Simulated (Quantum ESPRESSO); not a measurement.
# 1T-SnO2, 2 layers, AA stacking, stepped through the field along the normal, part 3 of 4

Wanted: a table for 1T-SnO2, 2 layers, AA stacking against the field along the normal, and what can be fitted to it.

Quantum ESPRESSO 7.5; plane-wave DFT, PBE, GBRV ultrasoft pseudopotentials.

So far. Step 2 (Variable-cell relaxation of the reference):  The last row is no step: it is a fresh SCF in the final cell with a new plane-wave basis, +10 meV from the row before.

## Step 5: Band structure, 0 V/Å

Bands along a path place the edges.

Contents of m0.bands.in:

```
&control
  prefix = 'm0.bands'
  outdir = './out'
  pseudo_dir = './pseudo'
  calculation = 'bands'
  tefield = .true.
  dipfield = .true.
/
&system
  ibrav = 0
  nat = 6
  ntyp = 2
  ecutwfc = 40
  ecutrho = 200
  occupations = 'smearing'
  smearing = 'fd'
  degauss = 0.002
  edir = 3
  emaxpos = 0.97
  eopreg = 0.04
  eamp = 0.0
  nbnd = 32
/
&electrons
  conv_thr = 1e-07
  mixing_beta = 0.4
  electron_maxstep = 120
  mixing_mode = 'local-TF'
/
ATOMIC_SPECIES
  O   15.9990  o_pbe_v1.2.uspp.F.UPF
  Sn  118.7100  sn_pbe_v1.4.uspp.F.UPF
CELL_PARAMETERS angstrom
  3.20311193600000 0.00000000000000 0.00000000000000
  -1.60155596800000 2.77397630800000 0.00000000000000
  0.00000000000000 0.00000000000000 23.77770876400000
ATOMIC_POSITIONS crystal
  O   0.666666666700 0.333333333300 0.358824009600
  Sn  0.000000000000 0.000000000000 0.401807229000
  O   0.333333333300 0.666666666700 0.444678679100
  O   0.666666666700 0.333333333300 0.555321320900
  Sn  0.000000000000 0.000000000000 0.598192771000
  O   0.333333333300 0.666666666700 0.641175990400
K_POINTS crystal_b
4
  0.0000000000 0.0000000000 0.0000000000 10
  0.5000000000 0.0000000000 0.0000000000 10
  0.3333333333 0.3333333333 0.0000000000 10
  0.0000000000 0.0000000000 0.0000000000 1
```

Command:

```bash
$ cp -r out/m0.scf.save out/m0.bands.save
$ cp out/m0.scf.xml out/m0.bands.xml
$ OMP_NUM_THREADS=1 mpirun -n 4 pw.x -nk 4 -in m0.bands.in > m0.bands.out
```

The program printed:

```text
[banner, memory and clock lines left out]
Program PWSCF v.7.5 starts

          URL

     Presently no symmetry can be used with electric field

     Atomic positions and unit cell read from directory:
     ./out/m0.bands.save/

     G-vector sticks info

     bravais-lattice index     =            0
     lattice parameter (alat)  =       6.0530  a.u.
     unit-cell volume          =    1425.7437 (a.u.)^3
     number of atoms/cell      =            6
     number of atomic types    =            2
     number of electrons       =        52.00
     number of Kohn-Sham states=           32
     kinetic-energy cutoff     =      40.0000  Ry
     charge density cutoff     =     200.0000  Ry
     Exchange-correlation=  SLA  PW   PBX  PBC
                           (   1   4   3   4   0   0   0)

     celldm(1)=   6.053004  celldm(2)=   0.000000  celldm(3)=   0.000000
     celldm(4)=   0.000000  celldm(5)=   0.000000  celldm(6)=   0.000000

     crystal axes: (cart. coord. in units of alat)
               a(1) = (   1.000000   0.000000   0.000000 )
               a(2) = (  -0.500000   0.866025   0.000000 )
               a(3) = (   0.000000   0.000000   7.423315 )

     reciprocal axes: (cart. coord. in units 2 pi/alat)
               b(1) = (  1.000000  0.577350 -0.000000 )
               b(2) = (  0.000000  1.154701  0.000000 )
               b(3) = (  0.000000 -0.000000  0.134711 )

     PseudoPot. # 1 for O  read from file:
     ./pseudo/o_pbe_v1.2.uspp.F.UPF
     Pseudo is Ultrasoft + core correction, Zval =  6.0
     Generated by new atomic code, or converted to UPF format
     Using radial grid of  737 points,  5 beta functions with:
                l(1) =   0
                l(2) =   0
                l(3) =   1
                l(4) =   1
                l(5) =   2
     Q(r) pseudized with  8 coefficients,  rinner =    0.900   0.900   0.900
                                                       0.900   0.900

     PseudoPot. # 2 for Sn read from file:
     ./pseudo/sn_pbe_v1.4.uspp.F.UPF
     Pseudo is Ultrasoft + core correction, Zval = 14.0
     Generated by new atomic code, or converted to UPF format
     Using radial grid of  891 points,  6 beta functions with:
                l(1) =   0
                l(2) =   0
                l(3) =   1
                l(4) =   1
                l(5) =   2
                l(6) =   2
     Q(r) pseudized with  8 coefficients,  rinner =    1.350   1.350   1.350
                                                       1.350   1.350

     atomic species   valence    mass     pseudopotential
     O                 6.00    15.99900     O ( 1.00)
     Sn               14.00   118.71000     Sn( 1.00)

     No symmetry found

   Cartesian axes

     site n.     atom                  positions (alat units)
         1        O      tau(   1) = (   0.5000000   0.2886751   2.6636636  )
         2        Sn     tau(   2) = (   0.0000000   0.0000000   2.9827416  )
         3        O      tau(   3) = (  -0.0000000   0.5773503   3.3009899  )
         4        O      tau(   4) = (   0.5000000   0.2886751   4.1223251  )
         5        Sn     tau(   5) = (   0.0000000   0.0000000   4.4405733  )
         6        O      tau(   6) = (  -0.0000000   0.5773503   4.7596513  )

     number of k points=    31  Fermi-Dirac smearing, width (Ry)=  0.0020
                       cart. coord. in units 2pi/alat
        k(    1) = (   0.0000000   0.0000000   0.0000000), wk =   0.0645161
        k(    2) = (   0.0500000   0.0288675   0.0000000), wk =   0.0645161
        k(    3) = (   0.1000000   0.0577350   0.0000000), wk =   0.0645161
        k(    4) = (   0.1500000   0.0866025   0.0000000), wk =   0.0645161
        k(    5) = (   0.2000000   0.1154701   0.0000000), wk =   0.0645161
        k(    6) = (   0.2500000   0.1443376   0.0000000), wk =   0.0645161
        k(    7) = (   0.3000000   0.1732051   0.0000000), wk =   0.0645161
        k(    8) = (   0.3500000   0.2020726   0.0000000), wk =   0.0645161
        k(    9) = (   0.4000000   0.2309401   0.0000000), wk =   0.0645161
        k(   10) = (   0.4500000   0.2598076   0.0000000), wk =   0.0645161
        k(   11) = (   0.5000000   0.2886751   0.0000000), wk =   0.0645161
        k(   12) = (   0.4833333   0.3175426   0.0000000), wk =   0.0645161
        k(   13) = (   0.4666667   0.3464102   0.0000000), wk =   0.0645161
        k(   14) = (   0.4500000   0.3752777   0.0000000), wk =   0.0645161
        k(   15) = (   0.4333333   0.4041452   0.0000000), wk =   0.0645161
        k(   16) = (   0.4166667   0.4330127   0.0000000), wk =   0.0645161
        k(   17) = (   0.4000000   0.4618802   0.0000000), wk =   0.0645161
        k(   18) = (   0.3833333   0.4907477   0.0000000), wk =   0.0645161
        k(   19) = (   0.3666667   0.5196152   0.0000000), wk =   0.0645161
        k(   20) = (   0.3500000   0.5484828   0.0000000), wk =   0.0645161
        k(   21) = (   0.3333333   0.5773503   0.0000000), wk =   0.0645161
        k(   22) = (   0.3000000   0.5196152   0.0000000), wk =   0.0645161
        k(   23) = (   0.2666667   0.4618802   0.0000000), wk =   0.0645161
        k(   24) = (   0.2333333   0.4041452   0.0000000), wk =   0.0645161
        k(   25) = (   0.2000000   0.3464102   0.0000000), wk =   0.0645161
        k(   26) = (   0.1666667   0.2886751   0.0000000), wk =   0.0645161
        k(   27) = (   0.1333333   0.2309401   0.0000000), wk =   0.0645161
        k(   28) = (   0.1000000   0.1732051   0.0000000), wk =   0.0645161
        k(   29) = (   0.0666667   0.1154701   0.0000000), wk =   0.0645161
        k(   30) = (   0.0333333   0.0577350   0.0000000), wk =   0.0645161
        k(   31) = (   0.0000000   0.0000000   0.0000000), wk =   0.0645161

     Dense  grid:    68177 G-vectors     FFT dimensions: (  27,  27, 216)

     Smooth grid:    48589 G-vectors     FFT dimensions: (  25,  25, 192)

     Check: negative core charge=   -0.000001

     The potential is recalculated from file :
     ./out/m0.bands.save/charge-density

     negative rho (up, down):  3.158E-04 0.000E+00

     Adding external electric field

     Computed dipole along edir(3) :
        Dipole                0.0000 Ry au,          0.0001 Debye
        Dipole field          0.0000 Ry au,

        Potential amp.       -0.0000 Ry
        Total length         43.1360 bohr

     Starting wfcs are   34 randomized atomic wfcs

     Band Structure Calculation
     Davidson diagonalization with overlap

     ethr =  1.92E-10,  avg # of iterations = 41.0

     End of band structure calculation

          k = 0.0000 0.0000 0.0000 (  6019 PWs)   bands (ev):

   -22.3861 -22.3845 -22.1742 -22.1742 -22.1741 -22.1741 -21.9739 -21.9739
[...]
k = 0.4500 0.2598 0.0000 (  6104 PWs)   bands (ev):

   -22.9699 -22.9666 -22.1359 -22.1352 -22.0688 -22.0684 -21.9445 -21.9430
   -21.8501 -21.8500 -19.2011 -19.1727 -17.3554 -17.3372  -8.6361  -8.6151
    -6.7299  -6.5204  -5.3388  -5.2774  -3.8840  -3.5772  -2.9178  -2.8294
    -2.6521  -2.6033   2.9581   3.0473   4.8639   5.1103   7.9700   8.1171

          k = 0.5000 0.2887 0.0000 (  6100 PWs)   bands (ev):

   -22.9861 -22.9828 -22.1377 -22.1370 -22.0695 -22.0690 -21.9373 -21.9357
   -21.8435 -21.8434 -19.1553 -19.1301 -17.3336 -17.3213  -8.6979  -8.6838
    -6.7877  -6.5782  -5.3716  -5.3100  -3.8662  -3.5718  -2.9168  -2.8273
    -2.6391  -2.6229   2.9799   3.0442   4.9003   5.0941   8.0846   8.2135

          k = 0.4833 0.3175 0.0000 (  6104 PWs)   bands (ev):

   -22.9813 -22.9780 -22.1360 -22.1353 -22.0774 -22.0769 -21.9377 -21.9361
   -21.8485 -21.8483 -19.1366 -19.1115 -17.3394 -17.3273  -8.6983  -8.6865
    -6.7765  -6.5672  -5.3917  -5.3377  -3.8758  -3.6079  -2.9110  -2.8479
    -2.6267  -2.6179   3.0038   3.0667   4.9416   5.1377   8.0786   8.2106

          k = 0.4667 0.3464 0.0000 (  6102 PWs)   bands (ev):

   -22.9671 -22.9639 -22.1308 -22.1301 -22.1015 -22.1010 -21.9388 -21.9373
   -21.8618 -21.8616 -19.0819 -19.0572 -17.3569 -17.3454  -8.6997  -8.6945
    -6.7432  -6.5347  -5.4484  -5.4155  -3.9088  -3.7119  -2.8977  -2.8935
    -2.6061  -2.5972   3.0729   3.1312   5.0623   5.2651   8.0603   8.2017

          k = 0.4500 0.3753 0.0000 (  6090 PWs)   bands (ev):

   -22.9440 -22.9408 -22.1418 -22.1413 -22.1222 -22.1216 -21.9408 -21.9392
   -21.8797 -21.8795 -18.9952 -18.9712 -17.3864 -17.3760  -8.7081  -8.7028
    -6.6888  -6.4815  -5.5324  -5.5302  -3.9760  -3.8724  -2.9548  -2.8650
    -2.5943  -2.5614   3.1796   3.2297   5.2544   5.4672   8.0296   8.1861

          k = 0.4333 0.4041 0.0000 (  6100 PWs)   bands (ev):

   -22.9125 -22.9095 -22.1968 -22.1963 -22.1105 -22.1100 -21.9435 -21.9419
   -21.8989 -21.8987 -18.8821 -18.8590 -17.4285 -17.4196  -8.7275  -8.7085
    -6.6147  -6.4093  -5.6645  -5.6309  -4.0874  -4.0746  -2.9979  -2.8278
    -2.5883  -2.5270   3.3122   3.3504   5.5057   5.7311   7.9865   8.1628

          k = 0.4167 0.4330 0.0000 (  6114 PWs)   bands (ev):

   -22.8735 -22.8707 -22.2629 -22.2623 -22.0960 -22.0956 -21.9469 -21.9454
   -21.9179 -21.9177 -18.7487 -18.7269 -17.4838 -17.4768  -8.7523  -8.7176
    -6.5238  -6.3208  -5.8012  -5.7307  -4.3031  -4.2431  -3.0145  -2.7852
    -2.5911  -2.4995   3.4563   3.4793   5.8022   6.0421   7.9315   8.1311

          k = 0.4000 0.4619 0.0000 (  6138 PWs)   bands (ev):

   -22.8283 -22.8256 -22.3353 -22.3346 -22.0791 -22.0787 -21.9512 -21.9497
   -21.9361 -21.9359 -18.6015 -18.5812 -17.5531 -17.5485  -8.7813  -8.7306
    -6.4202  -6.2203  -5.9254  -5.8200  -4.5420  -4.4304  -3.0036  -2.7413
    -2.6032  -2.4826   3.5968   3.6022   6.1288   6.3852   7.8667   8.0901

          k = 0.3833 0.4907 0.0000 (  6152 PWs)   bands (ev):

   -22.7780 -22.7755 -22.4097 -22.4089 -22.0601 -22.0598 -21.9560 -21.9546
   -21.9536 -21.9534 -18.4464 -18.4280 -17.6370 -17.6352  -8.8120  -8.7468
    -6.3110  -6.1151  -6.0255  -5.8896  -4.7741  -4.6281  -2.9708  -2.7054
    -2.6180  -2.4781   3.7072   3.7194   6.4684   6.7463   7.7965   8.0394

          k = 0.3667 0.5196 0.0000 (  6146 PWs)   bands (ev):

   -22.7241 -22.7219 -22.4824 -22.4813 -22.0398 -22.0396 -21.9704 -21.9702
   -21.9614 -21.9600 -18.2891 -18.2732 -17.7374 -17.7359  -8.8404  -8.7639
    -6.2093  -6.0940  -6.0176  -5.9338  -4.9781  -4.8101  -2.9227  -2.7064
    -2.6087  -2.4862   3.7855   3.8128   6.7962   7.1119   7.7341   7.9788

          k = 0.3500 0.5485 0.0000 (  6138 PWs)   bands (ev):

   -22.6680 -22.6661 -22.5502 -22.5488 -22.0193 -22.0191 -21.9864 -21.9862
   -21.9668 -21.9653 -18.1352 -18.1224 -17.8549 -17.8498  -8.8616  -8.7781
    -6.1376  -6.1266  -5.9508  -5.9506  -5.1239  -4.9432  -2.8652  -2.7464
    -2.5741  -2.5064   3.8327   3.8701   7.0582   7.4696   7.7225   7.9080

          k = 0.3333 0.5774 0.0000 (  6144 PWs)   bands (ev):

   -22.6141 -22.6140 -22.6065 -22.6064 -22.0014 -22.0013 -22.0012 -22.0011
   -21.9700 -21.9684 -17.9975 -17.9975 -17.9706 -17.9704  -8.8699  -8.7841
    -6.1235  -6.1234  -5.9408  -5.9408  -5.1770  -4.9921  -2.8034  -2.8033
    -2.5371  -2.5371   3.8481   3.8890   7.1542   7.7990   7.7991   7.8337

          k = 0.3000 0.5196 0.0000 (  6148 PWs)   bands (ev):

   -22.7052 -22.7029 -22.5010 -22.5000 -22.0273 -22.0270 -21.9985 -21.9980
   -21.9469 -21.9460 -18.2958 -18.2781 -17.7400 -17.7394  -8.8267  -8.7489
    -6.2526  -6.0878  -6.0020  -5.8446  -5.0103  -4.8357  -2.9418  -2.6960
    -2.6092  -2.4815   3.7927   3.8210   6.9578   7.3533   7.4470   7.6243

          k = 0.2667 0.4619 0.0000 (  6132 PWs)   bands (ev):

   -22.7558 -22.7529 -22.4042 -22.4037 -22.0461 -22.0457 -22.0140 -22.0133
   -21.9156 -21.9146 -18.6430 -18.6164 -17.5876 -17.5745  -8.6782  -8.6201
    -6.3780  -6.2133  -5.7941  -5.6693  -4.6787  -4.5227  -3.0909  -2.7601
    -2.5524  -2.4659   3.6414   3.6439   6.5964   6.9475   7.0564   7.3745

          k = 0.2333 0.4041 0.0000 (  6112 PWs)   bands (ev):

   -22.7598 -22.7563 -22.3287 -22.3286 -22.0567 -22.0562 -22.0293 -22.0287
   -21.8990 -21.8981 -19.0068 -18.9715 -17.5419 -17.5141  -8.4132  -8.3799
    -6.3620  -6.2093  -5.5082  -5.4509  -4.3192  -4.1848  -3.2240  -2.8798
    -2.4975  -2.4804   3.3888   3.3997   6.1834   6.5989   6.6382   7.1106

          k = 0.2000 0.3464 0.0000 (  6086 PWs)   bands (ev):

   -22.7181 -22.7142 -22.2807 -22.2804 -22.0586 -22.0580 -22.0403 -22.0398
   -21.9039 -21.9032 -19.3587 -19.3155 -17.6050 -17.5620  -8.0425  -8.0334
    -6.1731  -6.0340  -5.2243  -5.1875  -3.9880  -3.8768  -3.3138  -2.9908
    -2.5718  -2.4438   3.0463   3.0628   5.7371   6.1675   6.3808   6.9016

          k = 0.1667 0.2887 0.0000 (  6072 PWs)   bands (ev):

   -22.6359 -22.6320 -22.2624 -22.2619 -22.0528 -22.0522 -22.0473 -22.0470
   -21.9296 -21.9292 -19.6724 -19.6221 -17.7603 -17.7033  -7.6043  -7.5974
    -5.8243  -5.6961  -5.0113  -4.8664  -3.7201  -3.6304  -3.3410  -3.0728
    -2.6714  -2.4396   2.5621   2.6582   5.2533   5.6436   6.3492   6.7582

          k = 0.1333 0.2309 0.0000 (  6078 PWs)   bands (ev):

   -22.5236 -22.5200 -22.2703 -22.2696 -22.0629 -22.0627 -22.0407 -22.0401
   -21.9608 -21.9606 -19.9285 -19.8725 -17.9768 -17.9080  -7.1330  -7.1315
    -5.3549  -5.2316  -4.7981  -4.5682  -3.5434  -3.4628  -3.3063  -3.1128
    -2.7702  -2.4585   1.9639   2.1789   4.7457   5.0793   6.2898   6.4790

          k = 0.1000 0.1732 0.0000 (  6052 PWs)   bands (ev):

   -22.3976 -22.3948 -22.2978 -22.2969 -22.1004 -22.1003 -22.0241 -22.0234
   -21.9747 -21.9745 -20.1192 -20.0588 -18.2152 -18.1372  -6.7209  -6.6759
    -4.8253  -4.6965  -4.5272  -4.2943  -3.4716  -3.3704  -3.2356  -3.1163
    -2.8488  -2.4963   1.3048   1.6593   4.2386   4.5079   5.9438   6.1099

          k = 0.0667 0.1155 0.0000 (  6052 PWs)   bands (ev):

   -22.3370 -22.3357 -22.2811 -22.2798 -22.1407 -22.1406 -22.0041 -22.0035
   -21.9759 -21.9756 -20.2469 -20.1836 -18.4326 -18.3478  -6.4344  -6.3005
    -4.3097  -4.1682  -4.1548  -4.0284  -3.4698  -3.3218  -3.1767  -3.1149
    -2.9239  -2.5621   0.6658   1.1674   3.7788   3.9915   5.6406   5.8192

          k = 0.0333 0.0577 0.0000 (  6039 PWs)   bands (ev):

   -22.3721 -22.3706 -22.2014 -22.2011 -22.1661 -22.1659 -21.9838 -21.9833
   -21.9745 -21.9742 -20.3191 -20.2541 -18.5863 -18.4972  -6.2843  -6.0620
    -3.8608  -3.7867  -3.7828  -3.7613  -3.4638  -3.2679  -3.1709  -3.1386
    -3.0427  -2.6663   0.1671   0.8004   3.4436   3.6185   5.4527   5.6406

          k = 0.0000 0.0000 0.0000 (  6019 PWs)   bands (ev):

   -22.3861 -22.3845 -22.1742 -22.1742 -22.1741 -22.1741 -21.9739 -21.9739
   -21.9735 -21.9735 -20.3423 -20.2768 -18.6422 -18.5516  -6.2401  -5.9821
    -3.6547  -3.6547  -3.6270  -3.6270  -3.3885  -3.2020  -3.2020  -3.1685
    -3.1685  -2.7444  -0.0301   0.6619   3.3186   3.4802   5.3895   5.5806

     XML data file, pseudopotentials, collected wavefunctions

                                        0.00s GPU  (     391 calls)
```

Elapsed: 23 s, on 4 MPI ranks of Arm Neoverse V1, shared host; peak memory 0.35 GiB; 92 s of CPU time.

Read from the output:

```
conduction bottom, on the run's zero : -0.03006 eV
```

Band numbers count within the set of bands kept for display. Electronic bands along the path, in eV, zero at the highest filled level of the SCF mesh; v1 is the highest filled band, c1 the lowest empty one:

| point | v4 | v3 | v2 | v1 | c1 | c2 | c3 | c4 |
| --- | --- | --- | --- | --- | --- | --- | --- | --- |
| Γ | -0.76 | -0.73 | -0.73 | -0.30 | 2.41 | 3.10 | 5.76 | 5.92 |
| halfway | -0.52 | -0.45 | -0.35 | -0.05 | 4.56 | 4.74 | 7.08 | 7.42 |
| M | -0.48 | -0.39 | -0.20 | -0.18 | 5.42 | 5.48 | 7.34 | 7.53 |
| halfway | -0.57 | -0.35 | -0.15 | -0.06 | 5.90 | 5.92 | 8.24 | 8.48 |
| K | -0.36 | -0.36 | -0.10 | -0.10 | 6.29 | 6.33 | 9.59 | 10.24 |
| halfway | -0.90 | -0.63 | -0.23 | 0.00 | 5.00 | 5.10 | 7.69 | 8.08 |
| Γ | -0.76 | -0.73 | -0.73 | -0.30 | 2.41 | 3.10 | 5.76 | 5.92 |

Along this path the valence top lies between K and Γ and the conduction bottom at Γ.

## Step 6: SCF with pw.x, 0.05 V/Å

Contents of m1.scf.in:

```
&control
  prefix = 'm1.scf'
  outdir = './out'
  pseudo_dir = './pseudo'
  calculation = 'scf'
  tprnfor = .true.
  tefield = .true.
  dipfield = .true.
/
&system
  ibrav = 0
  nat = 6
  ntyp = 2
  ecutwfc = 40
  ecutrho = 200
  occupations = 'smearing'
  smearing = 'fd'
  degauss = 0.002
  edir = 3
  emaxpos = 0.97
  eopreg = 0.04
  eamp = 0.00097235
  nbnd = 32
/
&electrons
  conv_thr = 1e-09
  mixing_beta = 0.4
  electron_maxstep = 120
  mixing_mode = 'plain'
  startingpot = 'file'
/
ATOMIC_SPECIES
  O   15.9990  o_pbe_v1.2.uspp.F.UPF
  Sn  118.7100  sn_pbe_v1.4.uspp.F.UPF
CELL_PARAMETERS angstrom
  3.20311193600000 0.00000000000000 0.00000000000000
  -1.60155596800000 2.77397630800000 0.00000000000000
  0.00000000000000 0.00000000000000 23.77770876400000
ATOMIC_POSITIONS crystal
  O   0.666666666700 0.333333333300 0.358824009600
  Sn  0.000000000000 0.000000000000 0.401807229000
  O   0.333333333300 0.666666666700 0.444678679100
  O   0.666666666700 0.333333333300 0.555321320900
  Sn  0.000000000000 0.000000000000 0.598192771000
  O   0.333333333300 0.666666666700 0.641175990400
K_POINTS automatic
  12 12 1 0 0 0
```

Command:

```bash
$ cp -r out/m0.scf.save out/m1.scf.save
$ OMP_NUM_THREADS=1 mpirun -n 4 pw.x -nk 4 -in m1.scf.in > m1.scf.out
```

The program printed:

```text
[banner, memory and clock lines left out]
Program PWSCF v.7.5 starts
[...]
number of electrons       =        52.00
     number of Kohn-Sham states=           32
     kinetic-energy cutoff     =      40.0000  Ry
     charge density cutoff     =     200.0000  Ry
[...]
number of k points=    74  Fermi-Dirac smearing, width (Ry)=  0.0020
[...]
Dense  grid:    68177 G-vectors     FFT dimensions: (  27,  27, 216)
[...]
The initial density is read from file :
[...]
negative rho (up, down):  3.158E-04 0.000E+00
[...]
Starting wfcs are   34 randomized atomic wfcs
[...]
negative rho (up, down):  3.158E-04 0.000E+00
[...]
estimated scf accuracy    <       0.00047309 Ry
[...]
negative rho (up, down):  3.158E-04 0.000E+00
[...]
estimated scf accuracy    <       0.00082771 Ry
[...]
negative rho (up, down):  3.158E-04 0.000E+00
[...]
estimated scf accuracy    <       0.00000278 Ry
[...]
negative rho (up, down):  3.158E-04 0.000E+00
[...]
estimated scf accuracy    <       0.00000330 Ry
[...]
negative rho (up, down):  3.158E-04 0.000E+00
[...]
estimated scf accuracy    <       0.00000003 Ry
[...]
negative rho (up, down):  3.158E-04 0.000E+00
[...]
estimated scf accuracy    <       0.00000003 Ry
[...]
negative rho (up, down):  3.158E-04 0.000E+00
[...]
estimated scf accuracy    <          9.8E-09 Ry
[...]
negative rho (up, down):  3.158E-04 0.000E+00
[...]
estimated scf accuracy    <          1.2E-09 Ry
[...]
negative rho (up, down):  3.158E-04 0.000E+00
[...]
Computed dipole along edir(3) :
        Dipole                0.0280 Ry au,          0.0713 Debye
        Dipole field          0.0002 Ry au,
        E field amplitude [Ha a.u.]:  9.7235E-04
        Potential amp.        0.0626 Ry
        Total length         43.1360 bohr
[...]
the Fermi energy is    -1.4284 ev
!    total energy              =    -447.73319583 Ry
     estimated scf accuracy    <          3.2E-10 Ry
     smearing contrib. (-TS)   =       0.00000000 Ry
     internal energy E=F+TS    =    -447.73319583 Ry
[...]
one-electron contribution =   -3469.42501239 Ry
     hartree contribution      =    1753.88213736 Ry
     xc contribution           =    -115.60324332 Ry
     ewald contribution        =    1383.41297011 Ry
     electric field correction =      -0.00004759 Ry
     convergence has been achieved in   9 iterations
     negative rho (up, down):  3.158E-04 0.000E+00
[...]
Total force =     0.005663     Total SCF correction =     0.000110
[...]
```

Elapsed: 84 s, on 4 MPI ranks; peak memory 0.82 GiB.

Numbers from this step:

| Item | Value |
| --- | --- |
| free energy | -6091.7205 eV |
| Fermi energy | -1.428 eV |
| dipole along the normal | 0.01484 e·Å |
| valence top, on the run's zero | -2.425 eV |
| conduction bottom, on the run's zero | -0.02365 eV |
| gap by band count | 2.401 eV |

(Part 3 of 4 ends here.)

[Logs are printed without paths, hosts, clocks, repeated set-up lines and the standing remarks that a program may print on its own settings, such as how far it seeks lower states.]

[Hosts, paths, dates, database ids (printed as entryN), source tags and the programs' standing remarks are cut or masked in the printed files.]

[Maps of the electrostatic potential energy from the unnamed code leave out the sawtooth potential of an applied field or a dipole correction, so their vacuum need not be flat; planar profiles and work functions include it.]
